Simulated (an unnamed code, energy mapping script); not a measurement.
# CrBr2 in a distorted CdI2 structure: exchange couplings from total energies

Wanted: the magnetic order of CrBr2 in a distorted CdI2 structure, its couplings and an estimate of its ordering temperature, by PBE+U (4.55 eV).

Main program and level: unnamed code; PBE with U = 4.55 eV on Cr d, ortho-atomic projectors; plane waves, U on orthogonalised atomic orbitals unless named otherwise, collinear spin, no spin–orbit coupling.

## Step 1: The structure

The structure is monoclinic, space group C2/m (No. 12). The conventional cell has a = 6.495 Å, b = 3.983 Å, c = 6.156 Å, α = 90.00°, β = 91.89°, γ = 90.00°. Nearest to Cr lie 6 Br at 2.55 to 2.77 Å. Nearest to Br lie 3 Cr at 2.55 to 2.77 Å. CdI2 prototype, lattice guessed from radii. Farther neighbours and most contacts between anions are not listed.

This cell was built for the study (CdI2 prototype, lattice guessed from radii), not taken from an experiment; the compound need not form in this structure.

The cell was relaxed beforehand in the unnamed code under PBE with U = 4.02 eV on Cr d, ortho-atomic projectors, D3(BJ) dispersion, from parallel moments.

The U corrects the self-interaction that lets semilocal functionals spread d and f electrons too far. Its value here is typed, not computed.

## Step 2: Probe run

One run in the crystal's own cell, under PBEsol with U = 3.85 eV on Cr d, ortho-atomic projectors, shows which elements keep a moment. Transition or f elements with 0.3 μB or more enter the spin model; moments induced on other atoms do not.

File input.yaml:

```yaml
crystal:
  lattice:
    - [3.80759586, -0.100960435, 0.05348657]
    - [-1.991282667, 3.448942757, 0.0]
    - [0.088252738, 0.050953628, 6.15533772]
  atoms:
    - { symbol: Cr, position: [0.0, 0.0, 0.0], spin: 3.0 }
    - { symbol: Br, position: [0.351325342, 0.675662671, 0.245491848] }
    - { symbol: Br, position: [0.648674658, 0.324337329, 0.754508152] }
magnetization:
  spin_polarized: true
kpoints:
  mp_grid: { grid: [8, 8, 4] }
hamiltonian:
  xc: pbesol
  hubbard:
    sites: [{ species: Cr, l: d, u_eff: 3.85 }]
    projectors: ortho-atomic
scf:
  occupations: { method: fermi_dirac, width: 0.05 }
output:
  eigenvalues: true
```

Launch:

```sh
$ dft run input.yaml --threads 4 --pin off --max-ram 8192MiB --backend cpu --events-out ev --progress --plain --runs-dir out
```

Numbers of over 12 decimals in the logs are rounded to 6 here.

Log:

```text
Engine: dft, aarch64-unknown-linux-gnu
Pseudopotentials: kind: paw
Pseudopotential: Cr, paw, valence charge 14, recommended cutoff 420 eV (normal), Cr.paw
Pseudopotential: Br, paw, valence charge 7, recommended cutoff 420 eV (normal), Br.paw
Functional definition: PBEsol
  exchange = pbesol_x
  correlation = pbesol_c
Crystal: 3 atoms, lattice volume = 79.574 Å³
Basis set: ecut = 420 eV, 1577 PW (Γ)
Bands: 20, of which v1, the nominal top of the filled ones, is band 14 counted from 1 (13 counted from 0)
Symmetry: 4 space group operations
Space group: C2/m (ITA 12), of the structure as read, at distance tolerance 4.3e-5 Å
Magnetic group: BNS 12.58 (UNI 65), of the structure as read, at distance tolerance 4.3e-5 Å
k-points: 78 of 256
Non-local potential: Cr, projectors of the file, l = 0: 3, l = 1: 2, l = 2: 3, l = 3: 1
Non-local potential: Br, projectors of the file, l = 0: 2, l = 1: 2, l = 2: 2
PAW form: soft (Blöchl's): semilocal exchange-correlation on the pseudo side does not see the compensation charge
PAW frozen core: Cr, regenerated for the run's functional, and the local potential with it (the file was generated under x = pbe(κ = 0.804, μ = 0.219515), c = pbe(β = 0.066725))
PAW frozen core: Br, regenerated for the run's functional, and the local potential with it (the file was generated under x = pbe(κ = 0.804, μ = 0.219515), c = pbe(β = 0.066725))
PAW one-centre angular grid: Cr, 590 points (default); XC on 64 Gauss nodes
PAW one-centre angular grid: Br, 110 points (default); XC on 64 Gauss nodes
Initial density: superposition of atomic densities (chi_scale 0.1, normalization cell, long waves kept (reshape's long-wave potential 0.15 eV rms))
Starting moments: Σ|m| = 3 μB on 1 of 3 sites
Initial wavefunctions: pseudopotential atomic-orbital guess
Functional: x = pbesol(κ = 0.804, μ = 0.123457), c = pbesol(β = 0.046)
SCF iter   1: F=—  HF=-8822.999994 eV  |F-HF|=—  |Δ(HF+E_count)|=         —  Δρ=8.04e-2 (↑8.04e-2 ↓2.10e-2)  dr2=1.14e1  dr2_m=1.20e0  M=4.000 μB ∫|m|=4.480 μB  β_m=1.00  ethr=3.10e-3  ⟨swp⟩=6.2  Hψ=15151  notcnv=0
preconditioner: auto → Kerker (q_TF=auto, 2.292 Å⁻¹)  [metal: Δε(μ)=0.013 eV  Ē_g=9.057 eV  σ=0.050 eV  W_gap=0.07  n_scr=22 (ndim 8)  ℏωp=18.6 eV  f_vac=0.023  D(μ)=2.05/eV (n_scr^D=20)]
spin=Collinear: Kerker preconditioning applied to the charge; magnetization (m = ρ↑ − ρ↓) channel mixes plain (no charge-response kernel on spin).
SCF iter   2: F=—  HF=-8821.930537 eV  |F-HF|=—  |Δ(HF+E_count)|=    1.07e0  Δρ=1.73e-2 (↑1.73e-2 ↓1.14e-2)  dr2=2.13e0  dr2_m=2.86e-2  M=4.000 μB ∫|m|=4.562 μB  β_m=1.00  ethr=3.10e-3  ⟨swp⟩=2.7  Hψ=7285  notcnv=0  defer=161
[...]
SCF iter  21: F=—  HF=-8822.455022 eV  |F-HF|=—  |Δ(HF+E_count)|=   1.03e-8  Δρ=5.38e-6 (↑5.38e-6 ↓3.54e-6)  dr2=1.78e-7  dr2_m=2.08e-9  M=4.000 μB ∫|m|=4.264 μB  β_m=0.97  ethr=2.02e-9  ⟨swp⟩=2.0  Hψ=4017  notcnv=0  defer=122
SCF iter  22: F=-8822.455022 eV  HF=-8822.455022 eV  |F-HF|=6.24e-10  |Δ(HF+E_count)|=   4.46e-8  Δρ=2.35e-6 (↑2.35e-6 ↓6.98e-7)  dr2=6.73e-9  dr2_m=7.62e-10  M=4.000 μB ∫|m|=4.264 μB  ethr=3.57e-10  ⟨swp⟩=5.9  Hψ=9280  notcnv=0
SCF 1 converged in 22 iterations: F = -8822.455022 eV  dr2 = 6.73e-9
[...]
Symmetry: 2 space group operations
k-points: 132 of 256
[...]
Starting moments: Σ|m| = 3 μB on 1 of 3 sites; this step starts from the density that it was given
[...]
spin=Collinear: Resta preconditioning applied to the charge; magnetization (m = ρ↑ − ρ↓) channel mixes plain (no charge-response kernel on spin).
[...]
an SCF along what the orbitals of the run's state read of its open shells (or to have them read: on a GPU, or by another smearing), with 2 of the crystal's symmetry operations given up (132 k-points in place of 78), reached no lower state that the run goes on to. This is no proof of a minimum
SCF converged after 22 iterations
Magnetization: 4.0000 μB (16.0000 up, 12.0000 down)
Absolute magnetization: 4.2629 μB (∫|ρ↑−ρ↓|, with the PAW one-centre terms)
Spin contamination: 0.0607 ħ² per cell (⟨S²⟩ above its minimum at these occupations)
Per-site moments (μB) at R_I (Å): [(3.604173, 1.052577), (-0.051639, 1.052577), (-0.051639, 1.052577)]
Free energy (F): -8822.455022 eV
Harris-Foulkes:  -8822.455022 eV  (|F-HF|=6.24e-10)
Internal energy: -8822.455018 eV  (E = F + TS)
E sigma→0 (E₀):  -8822.455020 eV
Entropy (-TS):   -0.000004 eV (-0.001 meV/atom)
Fermi energy:    5.481827 eV
--- Per-component energies (eV) ---
  E_band       = -355.016608
  E_kinetic    = 606.261411
  E_local      = -2911.781669  (includes V_loc(G=0)·N_el)
  E_nonlocal   = 228.566711
  E_hartree    = 1189.110676
  E_xc         = -658.207755
  E_vxc        = -380.628401  (∫ρ·V_xc dr)
  E_hubbard    = 1.027977  (on-site DFT+U / exact-exchange correction)
  E_vhub       = -6.856688  (the Hubbard potential's part of the band-sum identity)
  E_paw        = -5578.029435  (= ΣΔE_a)
  E_vpaw       = -268.796209  (= ΣTr[D̂ρ^β])
  E_aug_tail   = 0.000346  (compensation charges beyond the density's cutoff)
  E_ewald      = -1699.747821
  E_core_change = 0.344540  (= ΣΔE_core)
  E_smearing   = -0.000004  (= −TS)
  E_closure    = -0.000000  (closes the sum)
  Σ components = -8822.455022   (vs F -8822.455022, Δ=0.00e0)
--- Band table (eV; the first three rows and the last of 156) ---
  k-point 0 ↑: bands = [... 10 lower, 2.4056, 3.0092, 3.4560, 3.5793, 3.7872, 4.9416, 6.3547, 8.0718, ... 2 higher]
  k-point 1 ↑: bands = [... 10 lower, 2.3938, 2.8625, 3.2597, 3.4687, 3.5115, 5.0167, 6.4323, 8.7526, ... 2 higher]
  k-point 2 ↑: bands = [... 10 lower, 2.2633, 2.5065, 3.1283, 3.3879, 3.4489, 5.0868, 6.5003, 9.5628, ... 2 higher]
  k-point 77 ↓: bands = [... 10 lower, 2.6167, 2.6983, 8.8190, 9.2455, 9.6661, 9.7541, 10.2040, 10.4448, ... 2 higher]
Occupation matrices written to <dir>
```

Elapsed: 38 s, on 4 threads of Arm Neoverse V1, shared host; peak memory 1.1 GiB.

Spin moment in the sphere by atom:

```tsv
atom	spin moment in the sphere (μB)
Cr1	3.60
Br2	-0.05
Br3	-0.05
```

The run ends ferromagnetic; Cr carries the moments.

## Step 3: Seed run in the crystal's own cell

A corrected shell can settle in several orbital fillings. One parallel run, with an occupation width a fifth wider than the orders use, therefore is to supply the occupation matrices. All orders start from them.

input.yaml, the sections that differ from step 2:

```yaml
hamiltonian:
  xc: pbe
  hubbard:
    sites: [{ species: Cr, l: d, u_eff: 4.55 }]
    projectors: ortho-atomic
scf:
  occupations: { method: fermi_dirac, width: 0.036 }
# crystal, magnetization, kpoints, output: as in step 2
```

Log:

```text
[...]
Crystal: 3 atoms, lattice volume = 79.574 Å³
Basis set: ecut = 420 eV, 1577 PW (Γ)
Bands: 20, of which v1, the nominal top of the filled ones, is band 14 counted from 1 (13 counted from 0)
Symmetry: 4 space group operations
[...]
k-points: 78 of 256
[...]
Starting moments: Σ|m| = 3 μB on 1 of 3 sites
[...]
SCF iter   1: F=—  HF=-8944.895262 eV  |F-HF|=—  |Δ(HF+E_count)|=         —  Δρ=8.39e-2 (↑8.39e-2 ↓2.06e-2)  dr2=1.11e1  dr2_m=1.36e0  M=4.000 μB ∫|m|=4.596 μB  β_m=1.00  ethr=3.10e-3  ⟨swp⟩=6.3  Hψ=15412  notcnv=0
[...]
SCF iter  16: F=—  HF=-8944.544317 eV  |F-HF|=—  |Δ(HF+E_count)|=   8.69e-4  Δρ=9.41e-4 (↑9.41e-4 ↓9.32e-5)  dr2=8.47e-4  dr2_m=1.88e-4  M=4.000 μB ∫|m|=4.279 μB  β_m=0.30  ethr=1.60e-7  ⟨swp⟩=2.5  Hψ=6595  notcnv=0  defer=118
[...]
spin-set hold released at iteration 16 (site moments' squared step at or under half its running peak, from the soft ceiling on): the magnetisation degrees of freedom join the quasi-Newton model from the next iteration; the mixer history was flushed
SCF iter  17: F=—  HF=-8944.545116 eV  |F-HF|=—  |Δ(HF+E_count)|=   7.99e-4  Δρ=7.58e-4 (↑7.58e-4 ↓1.13e-4)  dr2=5.98e-4  dr2_m=1.31e-4  M=4.000 μB ∫|m|=4.274 μB  β_m=0.58  ethr=1.60e-7  ⟨swp⟩=2.0  Hψ=5233  notcnv=0  defer=118
[...]
SCF iter  23: F=-8944.546501 eV  HF=-8944.546501 eV  |F-HF|=9.99e-10  |Δ(HF+E_count)|=   4.63e-8  Δρ=2.04e-6 (↑2.04e-6 ↓7.80e-7)  dr2=7.01e-9  dr2_m=4.94e-10  M=4.000 μB ∫|m|=4.249 μB  ethr=3.02e-10  ⟨swp⟩=1.3  Hψ=8432  notcnv=0
SCF 1 converged in 23 iterations: F = -8944.546501 eV  dr2 = 7.01e-9
[...]
Symmetry: 2 space group operations
k-points: 132 of 256
[...]
SCF converged after 23 iterations
an eigenvalue changed by more than its tolerance at an iteration that met the thresholds in force, so the SCF went on 1 time: the last check found none over its tolerance
Magnetization: 4.0000 μB (16.0000 up, 12.0000 down)
Absolute magnetization: 4.2480 μB (∫|ρ↑−ρ↓|, with the PAW one-centre terms)
[...]
Per-site moments (μB) at R_I (Å): [(3.611959, 1.052577), (-0.048108, 1.052577), (-0.048108, 1.052577)]
Free energy (F): -8944.546501 eV
[...]
Internal energy: -8944.546501 eV  (E = F + TS)
E sigma→0 (E₀):  -8944.546501 eV
Fermi energy:    5.595263 eV
[...]
--- Band table (eV; the first three rows and the last of 156) ---
  k-point 0 ↑: bands = [... 10 lower, 2.2765, 2.8825, 3.5793, 3.7020, 3.9095, 4.8925, 6.5917, 8.3303, ... 2 higher]
  k-point 1 ↑: bands = [... 10 lower, 2.2937, 2.8295, 3.3095, 3.5897, 3.6342, 4.9688, 6.6662, 8.9929, ... 2 higher]
  k-point 2 ↑: bands = [... 10 lower, 2.4157, 2.4473, 3.0144, 3.5120, 3.5727, 5.0390, 6.7317, 9.8163, ... 2 higher]
  k-point 77 ↓: bands = [... 10 lower, 2.7550, 2.8140, 9.1724, 9.5001, 10.0156, 10.1242, 10.5202, 10.6846, ... 2 higher]
Occupation matrices written to <dir>
```

Run time: 36 s. Hardware: 4 threads; peak memory 1.1 GiB; 1.9 min of CPU time.

Numbers from this step:

* final state: ferromagnetic
* electrons in the corrected shells: 4.595 e
* largest moment: 3.612 μB

## Step 4: Parallel start in cell A (6 atoms)

The parallel order is the zero of energy for this cell and mesh.

File input.yaml:

```yaml
crystal:
  lattice:
    - [1.991282667, -3.448942757, 0.0]
    - [0.088252738, 0.050953628, 6.15533772]
    - [-5.623909053, -3.247021887, -0.10697314]
  atoms:
    - { symbol: Cr, position: [0.5, 0.0, 0.5], spin: 3.0 }
    - { symbol: Cr, position: [0.0, 0.0, 0.0], spin: 3.0 }
    - { symbol: Br, position: [0.0, 0.245491848, 0.324337329] }
    - { symbol: Br, position: [0.5, 0.245491848, 0.824337329] }
    - { symbol: Br, position: [0.5, 0.754508152, 0.175662671] }
    - { symbol: Br, position: [0.0, 0.754508152, 0.675662671] }
magnetization:
  spin_polarized: true
kpoints:
  mp_grid: { grid: [7, 4, 4] }
hamiltonian:
  xc: pbe
  hubbard:
    sites:
      - { species: Cr, l: d, u_eff: 4.55 }
      - { site: 0, l: d, u_eff: 4.55, starting_ns: [{ spin: up, occupation_matrix: cr1_major }, { spin: down, occupation_matrix: cr1_minor }] }
      - { site: 1, l: d, u_eff: 4.55, starting_ns: [{ spin: up, occupation_matrix: cr1_major }, { spin: down, occupation_matrix: cr1_minor }] }
    projectors: ortho-atomic
    occupation_matrices:
      cr1_major:
        matrix:
          - [0.994, -0.01, -0.006, -0.004, -0.007]
          - [-0.01, 0.651, -0.197, -0.138, -0.24]
          - [-0.006, -0.197, 0.879, -0.081, -0.138]
          - [-0.004, -0.138, -0.081, 0.939, -0.096]
          - [-0.007, -0.24, -0.138, -0.096, 0.828]
      cr1_minor:
        matrix:
          - [0.026, 0.005, 0.003, -0.001, -0.002]
          - [0.005, 0.092, 0.018, 0.014, 0.049]
          - [0.003, 0.018, 0.071, 0.033, 0.014]
          - [-0.001, 0.014, 0.033, 0.054, 0.006]
          - [-0.002, 0.049, 0.014, 0.006, 0.061]
scf:
  occupations: { method: fermi_dirac, width: 0.03 }
output:
  eigenvalues: true
  write_density: true
  write_potential: true
  elf: true
  volumetric_format: npy
```

Log:

```text
Warning: crystal.symmetry: narrowed to the stabiliser of the occupation matrices — unitary ops 8 → 4; lowered by the specified shells (site 0, l: d), (site 1, l: d); largest admitted image defect 4.4e-16, smallest excluded 4.0e-4 — at a rounding scale rather than a splitting's, so precision (not physics) most likely lowered the group: (i) a fixed point transcribed at too few decimals — re-emit the block at full precision (to 7 decimals or more, rounded to nearest) from a symmetrised source (a converged report's `n_mat` / `n_mat_spinor`) (of a frozen-density pass: in the run whose state it reads); [rest of the remark cut]
[...]
Crystal: 6 atoms, lattice volume = 159.148 Å³
Basis set: ecut = 420 eV, 3131 PW (Γ)
Bands: 38, of which v1, the nominal top of the filled ones, is band 28 counted from 1 (27 counted from 0)
Symmetry: 4 space group operations
k-points: 58 of 112
[...]
Starting moments: Σ|m| = 6 μB on 2 of 6 sites
[...]
SCF iter   1: F=—  HF=-17889.939537 eV  |F-HF|=—  |Δ(HF+E_count)|=         —  Δρ=6.62e-2 (↑6.62e-2 ↓2.08e-2)  dr2=1.24e1  dr2_m=2.01e0  M=8.000 μB ∫|m|=8.620 μB  β_m=1.00  ethr=3.10e-3  ⟨swp⟩=8.8  Hψ=20152  notcnv=0
[...]
SCF iter  14: F=-17889.093015 eV  HF=-17889.093015 eV  |F-HF|=5.44e-9  |Δ(HF+E_count)|=   1.59e-8  Δρ=1.58e-6 (↑1.58e-6 ↓3.94e-7)  dr2=9.02e-9  dr2_m=7.50e-10  M=8.000 μB ∫|m|=8.498 μB  ethr=8.06e-12  ⟨swp⟩=1.4  Hψ=12875  notcnv=0
SCF 1 converged in 14 iterations: F = -17889.093015 eV  dr2 = 9.02e-9
[...]
SCF converged after 14 iterations
[...]
Magnetization: 8.0000 μB (32.0000 up, 24.0000 down)
Absolute magnetization: 8.4959 μB (∫|ρ↑−ρ↓|, with the PAW one-centre terms)
[...]
Per-site moments (μB) at R_I (Å): [(3.611942, 1.052577), (3.611942, 1.052577), (-0.048097, 1.052577), (-0.048097, 1.052577), (-0.048097, 1.052577), (-0.048097, 1.052577)]
Free energy (F): -17889.093015 eV
[...]
Internal energy: -17889.093015 eV  (E = F + TS)
E sigma→0 (E₀):  -17889.093015 eV
Fermi energy:    5.596235 eV
[...]
--- Specified on-site occupations, and those of the state reported ---
  electrons in the specified blocks: 9.1900 specified, 9.1891 found
  site 0 (l=d) ↓: largest change of an orbital's occupation 0.0009; electrons 0.3040 specified, 0.3033 found; spectral distance 0.0008
[...]
site 0 (l=d) ↑: largest change of an orbital's occupation 0.0008; electrons 4.2910 specified, 4.2912 found; spectral distance 0.0009
[...]
--- Band table (eV; the first three rows and the last of 116) ---
  k-point 0 ↑: bands = [... 24 lower, 2.2765, 2.8826, 3.0969, 3.5794, 3.7020, 3.9095, 4.8925, 4.9412, ... 6 higher]
  k-point 1 ↑: bands = [... 24 lower, 2.7766, 2.7819, 3.1895, 3.2518, 3.6657, 3.8551, 4.8175, 4.8960, ... 6 higher]
  k-point 2 ↑: bands = [... 24 lower, 2.8091, 2.8091, 3.3558, 3.3558, 3.5738, 3.5738, 4.8049, 4.8049, ... 6 higher]
  k-point 57 ↓: bands = [... 24 lower, 9.0535, 9.0719, 9.1486, 9.3353, 9.9549, 10.0606, 10.4216, 10.5280, ... 6 higher]
Occupation matrices written to <dir>
```

Wall time 31 s (4 threads); peak memory 0.89 GiB.

Spin moment in the sphere by atom:

```tsv
atom	spin moment in the sphere (μB)
Cr1	3.61
Cr2	3.61
Br3	-0.05
Br4	-0.05
Br5	-0.05
Br6	-0.05
```

The run ends ferromagnetic.

Spin density in the bc plane at fractional x = 0.000, with atoms of Cr and Br within 0.2 Å of it.

Ten even steps from '0' (0.0 e/Å³) to '9' (4.9 e/Å³), each cell a mean:
```
73000000000000014
10000000000000000
00000000000000000
00000000000000000
00000000000000000
00000000000000000
00000000000000000
00000000000000000
00000000000000000
00000000000000000
00000000000000000
00000000000000000
00000000000000000
00000000000000000
00000000000000000
30000000000000003
94100000000000027
```
Columns run along b (6.2 Å), rows up along c (6.5 Å). Atoms in or near the plane, at fractional coordinates: Cr at (0.00, 0.00), Br at (0.25, 0.32), Br at (0.75, 0.68).

ELF in the bc plane at fractional x = 0.000, with atoms of Cr and Br within 0.2 Å of it. It is the smooth field of the valence electrons, not physical close to the nuclei.

Ten even steps from '0' (0.00) to '9' (0.93), each cell a mean:
```
97310000000011158
63100000002454213
11000000026888841
10000000158987985
20000000279821586
20000000389600487
10000000169844886
01245430037888873
13788874003677631
26887897300122100
48830499500000000
48710299610000001
47864798400000001
15899986200000001
21367753000000013
74112210000000137
98410000000001269
```
Columns run along b (6.2 Å), rows up along c (6.5 Å). Atoms in or near the plane, at fractional coordinates: Cr at (0.00, 0.00), Br at (0.25, 0.32), Br at (0.75, 0.68).

(Continued in part 2 of 3.)

[Logs and program files are shortened in this print: banners, set-up blocks, solver, clock and traceback lines can be left out without a mark of their own.]

[Logs are printed without paths, hosts, clocks, repeated set-up lines and the standing remarks that a program may print on its own settings, such as how far it seeks lower states.]

[Hosts, paths, dates, database ids (printed as entryN), source tags and the programs' standing remarks are cut or masked in the printed files.]

[Where a cell is said to come from a database of computed structures, the database is the Materials Project.]
